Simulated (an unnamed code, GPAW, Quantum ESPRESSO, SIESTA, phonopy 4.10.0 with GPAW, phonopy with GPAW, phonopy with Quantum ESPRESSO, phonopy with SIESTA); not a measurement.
# LaSc3 (Pm-3m): frozen phonons in the unit cell, part 2 of 3

Is this structure of LaSc3 (Pm-3m) stable at the zone centre, and do the programs agree?

Quantum ESPRESSO 7.5; DFT PBEsol, plane waves, GBRV ultrasoft pseudopotentials (first level; the others are named where they enter).

So far, highest optical zone-centre mode (no LO-TO term) (cm⁻¹): step 5 (force constants by phonopy, Quantum ESPRESSO PBEsol (own …) 181.

The structure was built from a prototype and need not be the compound's stable phase.

## Step 7: Forces on displaced atoms, GPAW LDA (own cell)

Level of this step: DFT LDA, scalar-relativistic, plane waves, GPAW PAW setups (GPAW).

Input file forces.py:

```python
import os
import numpy as np
from ase.io import read, write
from gpaw import GPAW, PW, FermiDirac
from glob import glob
from ase.parallel import parprint, world

def calculator(label):
    return GPAW(mode=PW(600), xc='LDA', kpts={'size': (10, 10, 10), 'gamma': True}, occupations=FermiDirac(0.1),
                convergence={'forces': 1e-4, 'density': 1e-7}, maxiter=200, txt=label + '.txt')

forces = []
for name in sorted(glob('POSCAR-*')):
    atoms = read(name, format='vasp')
    atoms.calc = calculator(name.replace('POSCAR', 'disp'))
    forces.append(atoms.get_forces())
    parprint(name, 'energy', round(atoms.get_potential_energy(), 6), 'eV  largest force', round(float(abs(forces[-1]).max()), 5), 'eV/A', flush=True)
if world.rank == 0:
    np.save('forces.npy', np.array(forces))
```

Input file POSCAR:

```
La Sc
 1.0000000000000000
     4.6446121000000007    0.0000000000000000    0.0000000000000000
     0.0000000000000000    4.6446121000000007    0.0000000000000000
     0.0000000000000000    0.0000000000000000    4.6446121000000007
 La  Sc 
   1   3
Direct
  0.0000000000000000  0.0000000000000000  0.0000000000000000
  0.0000000000000000  0.5000000000000000  0.5000000000000000
  0.5000000000000000  0.0000000000000000  0.5000000000000000
  0.5000000000000000  0.5000000000000000  0.0000000000000000
```

Input file displace.py:

```python
import phonopy
from phonopy.interface.calculator import read_crystal_structure, write_supercells_with_displacements

cell, info = read_crystal_structure('POSCAR', interface_mode='vasp')
ph = phonopy.Phonopy(cell, supercell_matrix=[1, 1, 1], primitive_matrix='P')
ph.generate_displacements(distance=0.02)
write_supercells_with_displacements('vasp', ph.supercell, ph.supercells_with_displacements)
ph.save('phonopy_disp.yaml')
print(len(ph.supercells_with_displacements), 'displaced supercells of', len(ph.supercell), 'atoms')
```

Started as:

```
$ python displace.py
$ mpirun -n 4 gpaw python forces.py
```

Output:

```text
POSCAR-001 energy -20.683093 eV  largest force 0.05769 eV/A
POSCAR-002 energy -20.682936 eV  largest force 0.05306 eV/A
```

Numbers from this step:

- net force left over, by displaced cell: 0, 0 eV/Å

The largest force components lie between 0.053 and 0.058 eV/Å.

## Step 8: From forces to phonons, GPAW LDA (own cell)

Input file phonons.py:

```python
import numpy as np
import phonopy

ph = phonopy.load('phonopy_disp.yaml', produce_fc=False, is_nac=False)
f = np.load('forces.npy')
ph.forces = f - f.mean(axis=1, keepdims=True)
ph.produce_force_constants()
ph.symmetrize_force_constants()
ph.run_qpoints([[0, 0, 0]])
print('THz', np.round(ph.qpoints.frequencies[0], 3))
ph.set_irreps([0, 0, 0], degeneracy_tolerance=0.05)
ph.show_irreps()
```

Started as:

```
$ python phonons.py
```

Output:

```text
THz [-0.    -0.     0.     3.21   3.21   3.21   4.952  4.952  4.952  5.404
  5.404  5.404]

-------------------------------
  Irreducible representations
-------------------------------
q-point: [0. 0. 0.]
Point group: m-3m
Point group at q-point: m-3m

Original rotation matrices:

     1         2         3         4         5         6
 --------  --------  --------  --------  --------  --------
  1  0  0  -1  0  0   0 -1  0   0  1  0  -1  0  0   1  0  0
  0  1  0   0 -1  0   1  0  0  -1  0  0   0 -1  0   0  1  0
  0  0  1   0  0 -1   0  0  1   0  0 -1   0  0  1   0  0 -1

     7         8         9        10        11        12
 --------  --------  --------  --------  --------  --------
  0  1  0   0 -1  0   1  0  0  -1  0  0   0 -1  0   0  1  0
 -1  0  0   1  0  0   0 -1  0   0  1  0  -1  0  0   1  0  0
  0  0  1   0  0 -1   0  0 -1   0  0  1   0  0 -1   0  0  1

    13        14        15        16        17        18
 --------  --------  --------  --------  --------  --------
 -1  0  0   1  0  0   0  1  0   0 -1  0   0  0  1   0  0 -1
  0  1  0   0 -1  0   1  0  0  -1  0  0   1  0  0  -1  0  0
  0  0 -1   0  0  1   0  0 -1   0  0  1   0  1  0   0 -1  0

    19        20        21        22        23        24
 --------  --------  --------  --------  --------  --------
  0  0  1   0  0 -1   0  0  1   0  0 -1   0  0  1   0  0 -1
  0 -1  0   0  1  0  -1  0  0   1  0  0   0  1  0   0 -1  0
  1  0  0  -1  0  0   0 -1  0   0  1  0  -1  0  0   1  0  0

    25        26        27        28        29        30
 --------  --------  --------  --------  --------  --------
  0  0 -1   0  0  1   0  0 -1   0  0  1   0  0 -1   0  0  1
  1  0  0  -1  0  0   0 -1  0   0  1  0  -1  0  0   1  0  0
  0 -1  0   0  1  0  -1  0  0   1  0  0   0  1  0   0 -1  0

    31        32        33        34        35        36
 --------  --------  --------  --------  --------  --------
  0  0 -1   0  0  1   0  1  0   0 -1  0   1  0  0  -1  0  0
[...]
37        38        39        40        41        42
 --------  --------  --------  --------  --------  --------
[...]
43        44        45        46        47        48
 --------  --------  --------  --------  --------  --------
[...]
Transformation matrix:

 1.000  0.000  0.000
 0.000  1.000  0.000
 0.000  0.000  1.000

Rotation matrices after transformation matrix:

     E         i        C4        S4       C4^2       sgh
 --------  --------  --------  --------  --------  --------
[...]
C4        S4       C4^2       sgh       C2        sgd
 --------  --------  --------  --------  --------  --------
[...]
C4^2       sgh       C2        sgd       C3        S6
 --------  --------  --------  --------  --------  --------
[...]
C2        sgd       C3        S6        C4        S4
 --------  --------  --------  --------  --------  --------
[...]
C3        S6        C2        sgd       C3        S6
 --------  --------  --------  --------  --------  --------
[...]
C4        S4        C3        S6        C4        S4
 --------  --------  --------  --------  --------  --------
[...]
0  1  0   0 -1  0   0  0  1   0  0 -1   0  0  1   0  0 -1
  1  0  0  -1  0  0   1  0  0  -1  0  0   0 -1  0   0  1  0

    C3        S6        C2        sgd       C3        S6
 --------  --------  --------  --------  --------  --------
  0 -1  0   0  1  0  -1  0  0   1  0  0   0 -1  0   0  1  0
  0  0  1   0  0 -1   0  0  1   0  0 -1   0  0 -1   0  0  1
 -1  0  0   1  0  0   0  1  0   0 -1  0   1  0  0  -1  0  0

    C2        sgd       C3        S6        C4        S4
 --------  --------  --------  --------  --------  --------
 -1  0  0   1  0  0   0  1  0   0 -1  0   1  0  0  -1  0  0
  0  0 -1   0  0  1   0  0 -1   0  0  1   0  0 -1   0  0  1
  0 -1  0   0  1  0  -1  0  0   1  0  0   0  1  0   0 -1  0

Character table:

  1 (  -0.000): T1u
    ( 3,   0.0) ( 3, 180.0) ( 1,   0.0) ( 1, 180.0) ( 1, 180.0) ( 1,   0.0)
    ( 1,   0.0) ( 1, 180.0) ( 1, 180.0) ( 1,   0.0) ( 1, 180.0) ( 1,   0.0)
    ( 1, 180.0) ( 1,   0.0) ( 1, 180.0) ( 1,   0.0) ( 0,   0.0) ( 0,   0.0)
    ( 1, 180.0) ( 1,   0.0) ( 0,   0.0) ( 0,   0.0) ( 1,   0.0) ( 1, 180.0)
    ( 0,   0.0) ( 0,   0.0) ( 1, 180.0) ( 1,   0.0) ( 0,   0.0) ( 0,   0.0)
    ( 1,   0.0) ( 1, 180.0) ( 0,   0.0) ( 0,   0.0) ( 1,   0.0) ( 1, 180.0)
    ( 0,   0.0) ( 0,   0.0) ( 1, 180.0) ( 1,   0.0) ( 0,   0.0) ( 0,   0.0)
    ( 1, 180.0) ( 1,   0.0) ( 0,   0.0) ( 0,   0.0) ( 1,   0.0) ( 1, 180.0)

  4 (   3.210): T1u
    ( 3,   0.0) ( 3, 180.0) ( 1,   0.0) ( 1, 180.0) ( 1, 180.0) ( 1,   0.0)
    ( 1,   0.0) ( 1, 180.0) ( 1, 180.0) ( 1,   0.0) ( 1, 180.0) ( 1,   0.0)
    ( 1, 180.0) ( 1,   0.0) ( 1, 180.0) ( 1,   0.0) ( 0,   0.0) ( 0,   0.0)
    ( 1, 180.0) ( 1,   0.0) ( 0,   0.0) ( 0,   0.0) ( 1,   0.0) ( 1, 180.0)
    ( 0,   0.0) ( 0,   0.0) ( 1, 180.0) ( 1,   0.0) ( 0,   0.0) ( 0,   0.0)
    ( 1,   0.0) ( 1, 180.0) ( 0,   0.0) ( 0,   0.0) ( 1,   0.0) ( 1, 180.0)
    ( 0,   0.0) ( 0,   0.0) ( 1, 180.0) ( 1,   0.0) ( 0,   0.0) ( 0,   0.0)
    ( 1, 180.0) ( 1,   0.0) ( 0,   0.0) ( 0,   0.0) ( 1,   0.0) ( 1, 180.0)

  7 (   4.952): T1u
[...]
10 (   5.404): T2u
    ( 3,   0.0) ( 3, 180.0) ( 1, 180.0) ( 1,   0.0) ( 1, 180.0) ( 1,   0.0)
    ( 1, 180.0) ( 1,   0.0) ( 1, 180.0) ( 1,   0.0) ( 1,   0.0) ( 1, 180.0)
    ( 1, 180.0) ( 1,   0.0) ( 1,   0.0) ( 1, 180.0) ( 0,   0.0) ( 0,   0.0)
    ( 1,   0.0) ( 1, 180.0) ( 0,   0.0) ( 0,   0.0) ( 1, 180.0) ( 1,   0.0)
    ( 0,   0.0) ( 0,   0.0) ( 1,   0.0) ( 1, 180.0) ( 0,   0.0) ( 0,   0.0)
    ( 1, 180.0) ( 1,   0.0) ( 0,   0.0) ( 0,   0.0) ( 1, 180.0) ( 1,   0.0)
    ( 0,   0.0) ( 0,   0.0) ( 1,   0.0) ( 1, 180.0) ( 0,   0.0) ( 0,   0.0)
    ( 1,   0.0) ( 1, 180.0) ( 0,   0.0) ( 0,   0.0) ( 1, 180.0) ( 1,   0.0)
```

Worked out from the results:

| Item | Value |
| --- | --- |
| highest optical zone-centre mode (no LO-TO term) | 180.3 cm⁻¹ |
| lowest optical zone-centre mode | 107.1 cm⁻¹ |

No LO-TO term; unit eigenvectors of the mass-weighted matrix. The modes at Γ (shares of kinetic energy by element, %):

| mode | frequency (cm⁻¹) | symmetry | La % | Sc % |
| --- | --- | --- | --- | --- |
| 1 | 0.0 | T1u | 51 | 49 |
| 2 | 0.0 | T1u | 51 | 49 |
| 3 | 0.0 | T1u | 51 | 49 |
| 4 | 107.1 | T1u | 49 | 51 |
| 5 | 107.1 | T1u | 49 | 51 |
| 6 | 107.1 | T1u | 49 | 51 |
| 7 | 165.2 | T1u | 0 | 100 |
| 8 | 165.2 | T1u | 0 | 100 |
| 9 | 165.2 | T1u | 0 | 100 |
| 10 | 180.3 | T2u | 0 | 100 |
| 11 | 180.3 | T2u | 0 | 100 |
| 12 | 180.3 | T2u | 0 | 100 |

The highest optical mode goes from 180.9 cm⁻¹ in the first level to 180.3 cm⁻¹, in a cell 4.9 % smaller.

## Step 9: The two compared: Quantum ESPRESSO PBEsol GBRV ultrasoft 40 (own cell) and GPAW LDA 600 (own cell)

Both runs label their modes, so like is set beside like.

Numbers from this step:

```
root-mean-square difference : 4.05 cm⁻¹
largest difference          : 5.53 cm⁻¹
```

Optical modes, paired by symmetry label. Frequencies side by side, by row:

| q (reciprocal lattice) | mode | Quantum ESPRESSO PBEsol GBRV ultrasoft 40 (own cell) (cm⁻¹) | GPAW LDA 600 (own cell) (cm⁻¹) |
| --- | --- | --- | --- |
| 0 0 0 | 4 | 112.6 | 107.1 |
| 0 0 0 | 5 | 112.6 | 107.1 |
| 0 0 0 | 6 | 112.6 | 107.1 |
| 0 0 0 | 7 | 160.9 | 165.2 |
| 0 0 0 | 8 | 160.9 | 165.2 |
| 0 0 0 | 9 | 160.9 | 165.2 |
| 0 0 0 | 10 | 180.9 | 180.3 |
| 0 0 0 | 11 | 180.9 | 180.3 |
| 0 0 0 | 12 | 180.9 | 180.3 |

The largest difference on the solved modes is 5.5 cm⁻¹, 3.1 % of the first level's highest frequency, on a mode that goes from 113 to 107 cm⁻¹.

## Step 10: The level's own cell, SIESTA PBEsol SZP

A level has its own equilibrium cell, which is sought here; levels that aren't relaxed below take the first one's cell. Strictly confined atomic orbitals (SZP) keep the basis small; forces then carry an error of the basis and a ripple from the real-space grid.

This step: DFT PBEsol, numerical atomic orbitals (SZP), PseudoDojo norm-conserving pseudopotentials converted to PSML (SIESTA 5.4.2).

Input file relax.py:

```python
import os
import numpy as np
from ase.io import read, write
from ase.units import Rydberg
from ase.calculators.siesta import Siesta
from ase.calculators.siesta.parameters import Species
from ase.constraints import FixSymmetry
from ase.optimize import BFGS
from ase.filters import FrechetCellFilter

def calculator(label):
    return Siesta(label='siesta', directory=label, command='mpirun -n 4 siesta < PREFIX.fdf > PREFIX.out', xc='PBEsol', basis_set='SZP',
                  energy_shift=0.005 * Rydberg, mesh_cutoff=800 * Rydberg, spin='non-polarized', pseudo_path=os.path.abspath('pseudo'), symlink_pseudos=True,
                  species=[Species(symbol=e, basis_set='SZP', pseudopotential=e + '.psml') for e in ['La', 'Sc']],
                  fdf_arguments={'kgrid.MonkhorstPack': ['10 0 0 0.0', '0 10 0 0.0', '0 0 10 0.0'], 'SCF.DM.Tolerance': 1e-6, 'MaxSCFIterations': 200, 'SCF.MustConverge': True,
                                 'ElectronicTemperature': '0.1 eV', 'SCF.Mixer.Weight': 0.2, 'SCF.Mixer.History': 8, 'Diag.ParallelOverK': True,
                                 'Grid.CellSampling': ['0.5 0.5 0.0', '0.5 0.0 0.5', '0.0 0.5 0.5']})

atoms = read('POSCAR')
atoms.set_constraint(FixSymmetry(atoms, symprec=1e-3))
atoms.calc = calculator('relax')
opt = BFGS(FrechetCellFilter(atoms), trajectory='relax.traj')
if not opt.run(fmax=0.002, steps=80):
    raise RuntimeError('relaxation not converged')
print('cell', atoms.cell.cellpar().round(4), 'volume per atom', round(atoms.get_volume() / len(atoms), 4))
```

Input file POSCAR:

```
La Sc
 1.0000000000000000
     4.7222860000000004    0.0000000000000000    0.0000000000000000
     0.0000000000000000    4.7222860000000004    0.0000000000000000
     0.0000000000000000    0.0000000000000000    4.7222860000000004
 La  Sc 
   1   3
Direct
  0.0000000000000000  0.0000000000000000  0.0000000000000000
  0.0000000000000000  0.5000000000000000  0.5000000000000000
  0.5000000000000000  0.0000000000000000  0.5000000000000000
  0.5000000000000000  0.5000000000000000  0.0000000000000000
```

Started as:

```
$ python relax.py
```

Output:

```text
[clock times left out]
Step          Energy          fmax
BFGS:    0    -4898.406143        0.259420
BFGS:    1    -4898.408897        0.236564
BFGS:    2    -4898.422599        0.000105
cell [ 4.7722  4.7722  4.7722 90.     90.     90.    ] volume per atom 27.1705
```

Relaxation path:

| step | energy less that of the first step (eV) | volume (Å³) |
| --- | --- | --- |
| 1 | 0.0000 | 105.31 |
| 2 | -0.0028 | 105.60 |
| 3 | -0.0165 | 108.68 |

| conventional cell, symmetrised | before | after | change |
| --- | --- | --- | --- |
| a (Å) | 4.722 | 4.772 | +1.1 % |
| b (Å) | 4.722 | 4.772 | +1.1 % |
| c (Å) | 4.722 | 4.772 | +1.1 % |
| volume (Å³/atom) | 26.33 | 27.17 | +3.2 % |

The relaxed structure:

```
CELL_PARAMETERS angstrom
4.77221 0.00000 0.00000
0.00000 4.77221 0.00000
0.00000 0.00000 4.77221
ATOMIC_POSITIONS crystal
La 0.00000 0.00000 0.00000
Sc 0.00000 0.50000 0.50000
Sc 0.50000 0.00000 0.50000
Sc 0.50000 0.50000 0.00000
```

Worked out from the results:

| Property | Result |
| --- | --- |
| volume per atom | 27.17 Å³ |

Its volume is 3.2 % above that of the first level.

## Step 11: Forces on displaced atoms, SIESTA PBEsol SZP (own cell)

Input file forces.py:

```python
import os
import numpy as np
from ase.io import read, write
from ase.units import Rydberg
from ase.calculators.siesta import Siesta
from ase.calculators.siesta.parameters import Species
from glob import glob

def calculator(label):
    return Siesta(label='siesta', directory=label, command='mpirun -n 4 siesta < PREFIX.fdf > PREFIX.out', xc='PBEsol', basis_set='SZP',
                  energy_shift=0.005 * Rydberg, mesh_cutoff=800 * Rydberg, spin='non-polarized', pseudo_path=os.path.abspath('pseudo'), symlink_pseudos=True,
                  species=[Species(symbol=e, basis_set='SZP', pseudopotential=e + '.psml') for e in ['La', 'Sc']],
                  fdf_arguments={'kgrid.MonkhorstPack': ['10 0 0 0.0', '0 10 0 0.0', '0 0 10 0.0'], 'SCF.DM.Tolerance': 1e-6, 'MaxSCFIterations': 200, 'SCF.MustConverge': True,
                                 'ElectronicTemperature': '0.1 eV', 'SCF.Mixer.Weight': 0.2, 'SCF.Mixer.History': 8, 'Diag.ParallelOverK': True,
                                 'Grid.CellSampling': ['0.5 0.5 0.0', '0.5 0.0 0.5', '0.0 0.5 0.5']})

forces = []
for name in sorted(glob('POSCAR-*')):
    atoms = read(name, format='vasp')
    atoms.calc = calculator(name.replace('POSCAR', 'disp'))
    forces.append(atoms.get_forces())
    print(name, 'energy', round(atoms.get_potential_energy(), 6), 'eV  largest force', round(float(abs(forces[-1]).max()), 5), 'eV/A', flush=True)
np.save('forces.npy', np.array(forces))
```

Input file POSCAR:

```
La Sc
 1.0000000000000000
     4.7722081999999979    0.0000000000000000    0.0000000000000000
     0.0000000000000000    4.7722081999999979    0.0000000000000000
     0.0000000000000000    0.0000000000000000    4.7722081999999979
 La  Sc 
   1   3
Direct
  0.0000000000000000  0.0000000000000000  0.0000000000000000
  0.0000000000000000  0.5000000000000000  0.5000000000000000
  0.5000000000000000  0.0000000000000000  0.5000000000000000
  0.5000000000000000  0.5000000000000000  0.0000000000000000
```

displace.py is that of step 7.

Started as:

```
$ python displace.py
$ python forces.py
```

Output:

```text
POSCAR-001 energy -4898.207215 eV  largest force 0.08324 eV/A
POSCAR-002 energy -4898.207322 eV  largest force 0.0588 eV/A
```

Worked out from the results:

| Property | Result |
| --- | --- |
| net force left over, by displaced cell | 4.00e-5, 1.00e-5 eV/Å |

The largest force components lie between 0.059 and 0.083 eV/Å.

[end of part 2 of 3]

[Host names and launcher messages were left out of these logs when they were recorded.]

[Logs are printed without paths, hosts, clocks, repeated set-up lines and the standing remarks that a program may print on its own settings, such as how far it seeks lower states.]

[Hosts, paths, dates, database ids (printed as entryN), source tags and the programs' standing remarks are cut or masked in the printed files.]
